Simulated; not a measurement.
Entries from a set of simulations; values are calculated unless marked as measured.

```xyz
5
Lattice="4.188 0.000 0.000 0.000 4.188 0.000 0.000 0.000 4.188" Properties=species:S:1:pos:R:3 pbc="T T T" subject="Cr3SnP: relaxing a made-up structure" method="DFT, PBEsol, plane-wave PAW, files of the set soft_1, scalar-relativistic, ferromagnetic start, cell and ions relaxed at zero pressure; PAW set soft_1" program="unnamed code" settings="cutoff 420 eV, 7×7×7 k-mesh, Fermi-Dirac occupations, smearing width 0.05 eV, collinear spin, PAW set soft 1, starting moments 0 3 3 3 0 μB" cost="1 run, 17 s in all on 4 threads of Arm Neoverse V1, shared host (the runs of this entry)" notes="The run is spin-polarised, with a total moment of -0.34 μB a cell (absolute 0.38). The program’s warnings: seeded moment not kept." space_group_relaxed="Pm-3m" conventional_cell="a = 4.188, b = 4.188, c = 4.188 Å; α = 90.0°, β = 90.0°, γ = 90.0°" volume_per_atom="14.69 Å³ (guess 13.47)" total_moment="0.34 μB in the cell of 5 atoms"
Sn    0.000    0.000    0.000
Cr    2.094    2.094    0.000
Cr    0.000    2.094    2.094
Cr    2.094    0.000    2.094
P     2.094    2.094    2.094
```

[Logs are printed without paths, hosts, clocks, repeated set-up lines and the standing remarks that a program may print on its own settings, such as how far it seeks lower states.]

[Hosts, paths, dates, database ids (printed as entryN), source tags and the programs' standing remarks are cut or masked in the printed files.]
